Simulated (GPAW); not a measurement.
## 1T-FeI2 monolayer: dipole along the normal against field, fitted and tested on a withheld row

System: 1T-FeI2 monolayer, 2 I and 1 Fe in the cell. Cell as run: a = 4.032, b = 4.032, c = 17.228 Å, angles 90.0, 90.0, 120.0°, 3 atoms. From the study “Screening of a field by 1T-FeI2 monolayer”.

Method: GPAW, PAW setups; layer in a repeated cell with vacuum, relaxation of atoms and in-plane cell; induced dipole against applied field (GPAW 26.7.0). Settings shared by all rows: cutoff 400 eV. One magnetic start was tried; another order may lie lower. The layer's cell and atoms come from the relaxation; spin-orbit coupling and temperature are left out.

Computed values, one withheld:

```tsv
field (V/Å)	dipole along the normal (e·Å)
-0.2	-0.0838
-0.1	-0.0419
-0.05	?
0	-0.0004
0.05	0.0210
0.1	0.0419
0.2	0.0838
0.3	0.1258
```

Q: Choose a law, fit it, and give the withheld dipole along the normal (field = -0.05 V/Å).

**Law.** In a weak field the induced dipole is proportional to the field, so the points should lie on a straight line whose intercept is the permanent dipole. In symbols, p = c0 + c1 F, with dipole along the normal in e·Å.

**Fit.** Least squares on 7 rows: the means are 0.05 for F and 0.0209143 for the value; the sums about the means are Sxx = 0.175 and Sxy = 0.07337. So c1 = Sxy/Sxx = 0.419257 and c0 = 0.0209143 − c1 × 0.05 = -4.8571e-5.

```tsv
field (V/Å)	computed	fit	computed − fit
-0.2	-0.0838	-0.08390	0.00010
-0.1	-0.0419	-0.04197	0.00007
0	-0.0004	-0.00005	-0.00035
0.05	0.0210	0.02091	0.00009
0.1	0.0419	0.04188	0.00002
0.2	0.0838	0.08380	0.00000
0.3	0.1258	0.12573	0.00007
```

The slope, 0.419 e Å²/V, is the response of the cell; times 14.40 eV Å it is a polarisability volume α of 6.04 Å³. Over the cell's area of 14.08 Å², 4πα/A = 5.39 Å, which in a slab model is d (1 − 1/ε).

**Prediction.** At field = -0.05 V/Å the law predicts -0.02101 e·Å. The computed value is -0.0210 e·Å, within one unit of its last digit of the prediction. The row lies between fitted rows, so this is an interpolation. The miss is of the size of the rounding of the printed values.

Wall times in the study that this comes from, which may hold more runs than are used here (GPAW, whole script, PBE, spin-polarised, FeI2, 3 atoms, k-mesh 9×9, cutoff 400 eV): 8 runs, 44 s to 2.8 min each, on 1 thread of Arm Neoverse V1, shared host.

[Logs are printed without paths, hosts, clocks, repeated set-up lines and the standing remarks that a program may print on its own settings, such as how far it seeks lower states.]

[Hosts, paths, dates, database ids (printed as entryN), source tags and the programs' standing remarks are cut or masked in the printed files.]
